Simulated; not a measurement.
## Simulated STM of 1T-TiS2, 3 layers, AA

Wanted: filled- and empty-state images of 1T-TiS2, 3 layers, AA.

Main program and level: unnamed code; plane-wave DFT, r2SCAN-D4, built-in PAW, in the first sound run; inputs show where later runs differ.

This is a report of a sequence of runs, with most program output left out.

### Step 1. Starting point

The cell holds 9 atoms: 6 S and 3 Ti. Its edges and angles: a = 3.410 Å, b = 3.410 Å, c = 61.642 Å, α = 90.0°, β = 90.0°, γ = 120.0°. Vacuum lies along c.

### Step 2. Relaxation

The starting cell is a guess, so the in-plane lattice and the atoms are relaxed first, with the slab cut off from its images along the normal.

input.yaml

```yaml
crystal:
  lattice:
    - [3.41, 0.0, 0.0]
    - [-1.705, 2.9531466269, 0.0]
    - [0.0, 0.0, 61.6416486778]
  atoms:
    - { symbol: S, position: [0.6666666667, 0.3333333333, 0.3755577681] }
    - { symbol: Ti, position: [0.0, 0.0, 0.4008157143] }
    - { symbol: S, position: [0.3333333333, 0.6666666667, 0.4260736605] }
    - { symbol: S, position: [0.6666666667, 0.3333333333, 0.4747420538] }
    - { symbol: Ti, position: [0.0, 0.0, 0.5] }
    - { symbol: S, position: [0.3333333333, 0.6666666667, 0.5252579462] }
    - { symbol: S, position: [0.6666666667, 0.3333333333, 0.5739263395] }
    - { symbol: Ti, position: [0.0, 0.0, 0.5991842857] }
    - { symbol: S, position: [0.3333333333, 0.6666666667, 0.6244422319] }
  periodic: [true, true, false]
kpoints:
  mp_grid: { grid: [9, 9, 1] }
hamiltonian:
  xc: r2scan
  dispersion: d4
scf:
  occupations: { method: fermi_dirac, width: 0.05 }
  convergence: { dr2_threshold: 1.0e-09 }
relax:
  f_tol: 0.015
  max_steps: 90
  cell: {}
output:
  write_potential: true
  write_density: true
  volumetric_format: npy
```

Launch:

```console
$ dft run input.yaml --threads 4 --pin off --max-ram 6144MiB --backend cpu --events-out ev --progress --plain --runs-dir out
```

Elapsed: 3.2 min, on 4 threads of Arm Neoverse N1, shared host; peak memory 2.3 GiB; 12 min of CPU time.

Step by step:

```
step  energy less that of the first step (eV)  largest force component (eV/Å)  volume (Å³)
   1                                   0.0000                          1.7696       620.75
   2                                  -0.7521                          0.5441       629.17
   3                                  -0.8367                          0.0538       623.52
   4                                  -0.8463                          0.0607       621.34
   5                                  -0.8468                          0.0058       622.21
  6*                                  -0.8469                          0.0059       622.21
```

Relaxation steps marked * repeat the geometry before them on a plane-wave basis chosen anew for their cell, so energy and pressure can jump there.

The run keeps the 12 symmetry operations that it works with, so distortions that break them were not tested.

```
cell as run  before  after  change
      a (Å)   3.410  3.414  +0.1 %
      b (Å)   3.410  3.414  +0.1 %
```

The atoms that moved most (Å, along periodic axes as changes of fractional coordinates times the final cell, across vacuum about the mean position):

```csv
atom,dx,dy,dz,length
S9,0.000,0.000,-0.466,0.466
S1,0.000,0.000,0.466,0.466
Ti8,0.000,0.000,-0.314,0.314
Ti2,0.000,0.000,0.314,0.314
S7,0.000,0.000,-0.159,0.159
S3,0.000,0.000,0.159,0.159
S6,0.000,0.000,-0.155,0.155
S4,0.000,0.000,0.155,0.155
```

This step gave:

- energy at zero smearing: -12962.3247 eV

The lattice constant a goes from 3.410 to 3.414 Å.

### Step 3. Band densities for the images

This step: plane-wave DFT, r2SCAN-D4, built-in PAW; Tersoff-Hamann images.

In the Tersoff-Hamann model the current follows the density of the states between the Fermi level and the bias, at the tip's place. That density is a faint tail, so the mesh is dense, empty bands are added and converged tightly, and narrow windows give the spectrum.

The cell differs from the one that the last finished run ended in (c 61.642 → 31.410 Å).

input.yaml

```yaml
crystal:
  lattice:
    - [3.4140318582, 0.0, 0.0]
    - [-1.7070159291, 2.9566383185, 0.0]
    - [0.0, 0.0, 31.409504923]
  atoms:
    - { symbol: S, position: [0.6666666667, 0.3333333333, 0.2706187194] }
    - { symbol: Ti, position: [0.0, 0.0, 0.3153437295] }
    - { symbol: S, position: [0.3333333333, 0.6666666667, 0.3599724261] }
    - { symbol: S, position: [0.6666666667, 0.3333333333, 0.4553500873] }
    - { symbol: Ti, position: [0.0, 0.0, 0.5] }
    - { symbol: S, position: [0.3333333333, 0.6666666667, 0.5446499127] }
    - { symbol: S, position: [0.6666666667, 0.3333333333, 0.6400275739] }
    - { symbol: Ti, position: [0.0, 0.0, 0.6846562705] }
    - { symbol: S, position: [0.3333333333, 0.6666666667, 0.7293812806] }
kpoints:
  mp_grid: { grid: [24, 24, 1] }
hamiltonian:
  xc: r2scan
  dispersion: d4
scf:
  occupations: { method: fermi_dirac, width: 0.05 }
  convergence: { dr2_threshold: 1.0e-09 }
  n_extra_bands: 16
efield:
  axis: 3
  dipole_correction: true
  ramp_position: 0.97
  ramp_width: 0.06
output:
  band_densities:
    - { e_range: [-1.2, 0] }
    - { e_range: [-2.0, 0] }
    - { e_range: [-2.8, 0] }
    - { e_range: [0, 1.2] }
    - { e_range: [0, 2.0] }
    - { e_range: [0, 2.8] }
    - { e_range: [-3.0, -2.8] }
    - { e_range: [-2.8, -2.6] }
    - { e_range: [-2.6, -2.4] }
    - { e_range: [-2.4, -2.2] }
    - { e_range: [-2.2, -2.0] }
    - { e_range: [-2.0, -1.8] }
    - { e_range: [-1.8, -1.6] }
    - { e_range: [-1.6, -1.4] }
    - { e_range: [-1.4, -1.2] }
    - { e_range: [-1.2, -1.0] }
    - { e_range: [-1.0, -0.8] }
    - { e_range: [-0.8, -0.6] }
    - { e_range: [-0.6, -0.4] }
    - { e_range: [-0.4, -0.2] }
    - { e_range: [-0.2, 0.0] }
    - { e_range: [0.0, 0.2] }
    - { e_range: [0.2, 0.4] }
    - { e_range: [0.4, 0.6] }
    - { e_range: [0.6, 0.8] }
    - { e_range: [0.8, 1.0] }
    - { e_range: [1.0, 1.2] }
    - { e_range: [1.2, 1.4] }
    - { e_range: [1.4, 1.6] }
    - { e_range: [1.6, 1.8] }
    - { e_range: [1.8, 2.0] }
    - { e_range: [2.0, 2.2] }
    - { e_range: [2.2, 2.4] }
    - { e_range: [2.4, 2.6] }
    - { e_range: [2.6, 2.8] }
    - { e_range: [2.8, 3.0] }
  band_residual_tolerance: 0.0001
  dos: { projected: true, e_range: [-5, 4] }
  write_potential: true
  write_density: true
  volumetric_format: npy
```

Elapsed: 3.4 min, on 4 threads; peak memory 2.1 GiB; 14 min of CPU time.

Numbers from this step:

* energy at zero smearing: -12962.3359 eV
* dipole along the normal: -2.59e-5 e·Å
* decay constant at -1.2 V: 1.384 Å⁻¹
* decay constant at -2 V: 1.440 Å⁻¹
* decay constant at -2.8 V: 1.475 Å⁻¹
* decay constant at +1.2 V: 1.355 Å⁻¹
* decay constant at +2 V: 1.195 Å⁻¹
* decay constant at +2.8 V: 1.190 Å⁻¹

Tip height over the top atom over a1 and a2. Constant current at the density 3.775e-04 e/Å^3, sample bias +2 V.

Ten even steps from '_' (2.15 Å) to '@' (2.71 Å):
```
____..::--==++****##############****++==--::..____
__..::--==++****####%%%%%%%%####****++==--::..____
..::--==++**####%%%%%%%%%%%%%%####**++==--::......
::--==++**####%%%%@@@@@@@@%%%%####**++==--::......
--==++**####%%%%@@@@@@@@@@%%%%####**++==--::::::::
==++**####%%@@@@@@@@@@@@@@@@%%####**++==--::::::--
++****##%%%%@@@@@@@@@@@@@@%%%%##****++==--------==
++**##%%%%@@@@@@@@@@@@@@@@%%%%##**++++==------==++
**####%%@@@@@@@@@@@@@@@@@@%%####**++====----====++
**##%%%%@@@@@@@@@@@@@@@@%%%%##**++++====--====++++
####%%%%@@@@@@@@@@@@@@%%%%####**++============++**
####%%%%@@@@@@@@@@@@%%%%####**++++==========++++**
####%%%%%%%%@@%%%%%%%%####**++++============++++**
######%%%%%%%%%%%%######**++++==============++++**
**##################****++++======----======++++**
******########******++++++======------======++++++
++**************++++++========--------========++++
++++++++++++++++++============------============++
==================================================
----------------------==================----------
::::::::::::::------====================------::::
..........::::----======++++++++++======----::::..
______....::::--====++++++++++++++++====--::::....
______....::--==++++++**********++++++==--::....__
______..::--==++++****########****++++==--::..____
```
Columns: a1 from 0 to 0.96; rows upwards: a2 from 0 to 0.96.

Tip height over the top atom over a1 and a2. Constant current at the density 1.017e-05 e/Å^3, sample bias +2 V.

Ten even steps from '_' (3.93 Å) to '@' (4.07 Å):
```
______..::--====++******##******++====--::..______
____..::--==++++**############**++++==--::..______
....::--==++++**####%%%%%%####**++++==--::....____
..::--==++****##%%%%%%%%%%%%##****++==--::........
::--==++****##%%%%@@@@@@%%%%##****++==--::........
--==++++**##%%@@@@@@@@@@@@%%##**++++==--::::::::::
====++**##%%@@@@@@@@@@@@@@%%##**++====--::::::::--
==++**##%%%%@@@@@@@@@@@@%%%%##**++==------::------
++**####%%@@@@@@@@@@@@@@%%####**++==------------==
++**##%%%%@@@@@@@@@@@@%%%%##**++++==----------==++
****##%%%%@@@@@@@@@@%%%%##****++====--------====++
**####%%%%%%@@@@%%%%%%####**++++====------====++++
****####%%%%%%%%%%####****++++====--------====++++
****################****++++======------======++++
++******************++++++======--------======++++
++++++++****++++++++++========----------========++
====++++++++++============----------------========
================----------------------------------
--------------------------------------------------
::::::::::::::::------------======------------::::
............::::::------============------::::::..
..____......::::------==============------::::....
________....::::----====++++++++====----::::....__
________....::----==++++++++++++++==----::....____
______....::--====++++********++++====--::....____
```
Columns: a1 from 0 to 0.96; rows upwards: a2 from 0 to 0.96.

Tip height over the top atom over a1 and a2. Constant current at the density 2.343e-06 e/Å^3, sample bias -1.2 V.

Ten even steps from '0' (3.94 Å) to '9' (4.08 Å):
```
0001223445566655443221000
0012234566677666543221000
0122345677777776543221000
1223456778888776543221000
1234567889998876543211111
2345678899998876543211111
3456788999998876543211112
3467789999998776433211123
4567899999998765432211223
4567899999987654332111233
5677899999877654321111234
5677888888776543221112234
5667788877665432211112234
5567777776554322111112234
4566666665443221111112234
4455555544332211000112233
3444444433322111001112233
3333333332211111011111223
2222222222111111111111222
1222211111111111111111111
1111111111112222221111111
0000011112222222222211110
0000011122333333332211100
0000011233344444333211000
0000112334455554433211000
```
Columns: a1 from 0 to 0.96; rows upwards: a2 from 0 to 0.96.

Tip height over the top atom over a1 and a2. Constant current at the density 3.254e-04 e/Å^3, sample bias -2 V.

Ten even steps from '0' (2.07 Å) to '9' (2.75 Å):
```
0012345667777777665432100
1124456778888887765442110
1245567788888887765542111
2345678889999888765432212
3456788999999988765432222
4567889999999988765432223
5677899999999987765433334
5678899999999887655433345
6788999999999887654333345
6788999999998876554333455
7788999999988776543333456
7788999999887765433233456
7788899988877654332233456
7788888888776543322233456
6777888777665433222233456
6677777766554332212233455
5666666655543322112233455
5555555554433222222233445
4445444443332222222233344
3344333333333333333333333
2222222333333333333333322
1111222333444444444333222
1011122344555555554432211
0001223455566666555432210
0011234556677776655432110
```
Columns: a1 from 0 to 0.96; rows upwards: a2 from 0 to 0.96.

Density over a1 and a2. Constant height 4 Å over the top atom, sample bias -1.2 V.

Ten even steps from '_' (2.03 × 1e-6 e/Å³) to '@' (2.93 × 1e-6 e/Å³):
```
______....::::--====++++++++++====--::::....______
____....::----==++++********++++==----::....______
__....::--====++****######****++====--::....______
....::--==++++**####%%%%####**++++==--::....______
..::--==++****##%%%%%%%%%%##****++==--::....____..
::::--==++**##%%@@@@@@@@%%##**++==--::::..........
::--==++**##%%@@@@@@@@@@%%##**++==--::............
--==++**##%%@@@@@@@@@@@@%%##**++==--::..........::
--==++**##%%@@@@@@@@@@%%##**++==--::::........::::
==++**##%%%%@@@@@@@@%%%%##**++==--::..........::--
==++**##%%%%@@@@@@%%%%##**++==--::::........::::--
==++**####%%%%%%%%####**++==--::::..........::::--
==++****##########****++==--::::............::::--
==++++************++++==--::::......__......::::--
====++++++**++++++====--::::....________....::::--
--======++++======----::::....__________....::::--
------======------::::::......________......::::::
::::--------::::::::........__________........::::
::::::::::::::................____................
..................................................
..................................................
____________..........::::::::::::::..........____
____________......::::::::::::::::::::......______
__________......::::--------------::::......______
________....::::----============----::::....______
```
Columns: a1 from 0 to 0.96; rows upwards: a2 from 0 to 0.96.

The local density of states 4 A over the top atom by energy, zero at the Fermi level of the run, which the smearing sets inside the gap; values in e/(Å³ eV):

```csv
energy (eV),mean over the cell,over S (atom 9),over Ti (atom 8)
-2.90,1.3e-6,2.4e-6,1.1e-6
-2.70,4.1e-7,8.3e-7,2.5e-7
-2.50,4.6e-7,1.1e-6,1.8e-7
-2.30,6.1e-7,1.5e-6,1.5e-7
-2.10,8.9e-7,1.8e-6,3.5e-7
-1.90,1.2e-6,2.3e-6,5.9e-7
-1.70,1.3e-6,2.4e-6,6.1e-7
-1.50,1.9e-6,3.0e-6,1.3e-6
-1.30,4.5e-6,5.8e-6,3.8e-6
-1.10,3.4e-6,4.5e-6,2.7e-6
-0.90,3.7e-6,4.6e-6,3.2e-6
-0.70,1.3e-6,1.6e-6,1.2e-6
-0.50,3.4e-6,3.9e-6,3.1e-6
-0.30,3.0e-9,3.9e-9,2.0e-9
-0.10,1.6e-10,6.6e-12,2.3e-19
0.10,4.7e-8,9.0e-8,6.4e-9
0.30,6.1e-7,1.1e-6,1.6e-7
0.50,1.6e-6,2.5e-6,9.1e-7
0.70,3.0e-6,4.1e-6,2.1e-6
0.90,2.9e-6,4.2e-6,2.0e-6
1.10,1.1e-6,1.9e-6,5.4e-7
1.30,2.9e-6,3.1e-6,2.7e-6
1.50,1.1e-5,1.1e-5,9.7e-6
1.70,1.3e-5,1.5e-5,1.1e-5
1.90,1.6e-5,1.7e-5,1.4e-5
2.10,9.3e-6,1.0e-5,8.9e-6
2.30,0,0,0
2.50,0,0,0
2.70,0,0,0
2.90,1.2e-5,1.1e-5,1.1e-5
```

States from -2.8 to 0 eV. The planar mean of the window's density by height over the top atom:

```csv
height over the top atom (Å),planar mean of the window's density (e/Å³)
1.50,0.00946
1.75,0.00439
2.00,0.00201
2.25,9.2e-4
2.50,4.2e-4
2.75,2.0e-4
3.00,9.2e-5
3.25,4.3e-5
3.50,2.0e-5
3.75,9.6e-6
4.00,4.6e-6
4.25,2.2e-6
4.50,1.1e-6
4.75,5.2e-7
5.00,2.5e-7
5.25,1.2e-7
5.50,6.0e-8
5.75,2.9e-8
6.00,1.4e-8
6.25,7.0e-9
6.50,3.5e-9
6.75,1.7e-9
```

Projected DOS per atom over height of the atomic layer and energy from the Fermi level. Layers: S Ti S S Ti S S Ti S from below.

Ten even steps from '0' (0.00 states/eV) to '9' (4.72 states/eV), each cell a mean:
```
131131131
141141141
020020020
000000000
050040050
090090090
020020020
040040040
020020020
000000000
000000000
000000000
101101101
202202202
202202202
101202101
222212222
333333333
101111101
211101112
212212212
111111111
```
Columns: height of the atomic layer (Å) from 8.5 to 22.9 (not evenly spaced); rows upwards: energy from the Fermi level (eV) from -4.97 to 3.92.

Band density in the ca plane at fractional y = 0.000, with atoms of Ti within 0.2 Å of it.

Ten even steps from '0' (0.000 Å⁻³) to '9' (0.067 Å⁻³), each cell a mean:
```
00000000000000000000001675100000000000167510
00000000000000000000111222110000000001122111
00000000000000000011221001121100000111100011
00000000000000000012332001233210001222100012
00000000000000000123332001233210001232100022
00000000000000000012221001222210001122100012
00000000000000000001111101111000000011110111
00000000000000000000011443100000000000134310
00000000000000000000001797100000000000279610
```
Columns run along c (16.0 Å, from fractional 0.04 to 0.55 of the cell), rows up along a (3.4 Å). Atoms in or near the plane, at fractional coordinates: Ti at (0.32, 0.00), Ti at (0.50, 0.00).

Band density in the ca plane at fractional y = 0.000, with atoms of Ti within 0.2 Å of it.

Ten even steps from '0' (0.00 Å⁻³) to '9' (0.23 Å⁻³), each cell a mean:
```
00000000000000000000001685100000000000168510
00000000000000000000111222111000000011122211
00000000000000000011221101222100001122110112
00000000000000000012332101233210001233210123
00000000000000000023332101233210001233210123
00000000000000000012332101222210001222210122
00000000000000000001121111111100000111111111
00000000000000000000011443100000000001144310
00000000000000000000001796100000000000179610
```
Columns run along c (16.0 Å, from fractional 0.04 to 0.55 of the cell), rows up along a (3.4 Å). Atoms in or near the plane, at fractional coordinates: Ti at (0.32, 0.00), Ti at (0.50, 0.00).

Band density in the ca plane at fractional y = 0.000, with atoms of Ti within 0.2 Å of it.

Values in Å⁻³, 5 rows by 16 columns, each cell a mean:
```
0.00 0.00 0.00 0.00 0.00 0.00 0.01 0.03 0.16 0.10 0.03 0.01 0.01 0.04 0.18 0.08
0.00 0.00 0.00 0.00 0.00 0.00 0.03 0.09 0.05 0.07 0.08 0.02 0.04 0.09 0.04 0.08
0.00 0.00 0.00 0.00 0.00 0.00 0.05 0.12 0.06 0.08 0.11 0.03 0.06 0.12 0.04 0.09
0.00 0.00 0.00 0.00 0.00 0.00 0.02 0.07 0.06 0.07 0.06 0.02 0.03 0.07 0.06 0.07
0.00 0.00 0.00 0.00 0.00 0.00 0.01 0.03 0.21 0.12 0.02 0.00 0.01 0.03 0.25 0.08
```
Columns run along c (16.0 Å, from fractional 0.04 to 0.55 of the cell), rows up along a (3.4 Å). Atoms in or near the plane, at fractional coordinates: Ti at (0.32, 0.00), Ti at (0.50, 0.00).

Over the biases and setpoints the corrugation runs from 0.12 to 0.98 Å.

(Part 1 of 2 ends here.)

[Logs are printed without paths, hosts, clocks, repeated set-up lines and the standing remarks that a program may print on its own settings, such as how far it seeks lower states.]

[Hosts, paths, dates, database ids (printed as entryN), source tags and the programs' standing remarks are cut or masked in the printed files.]
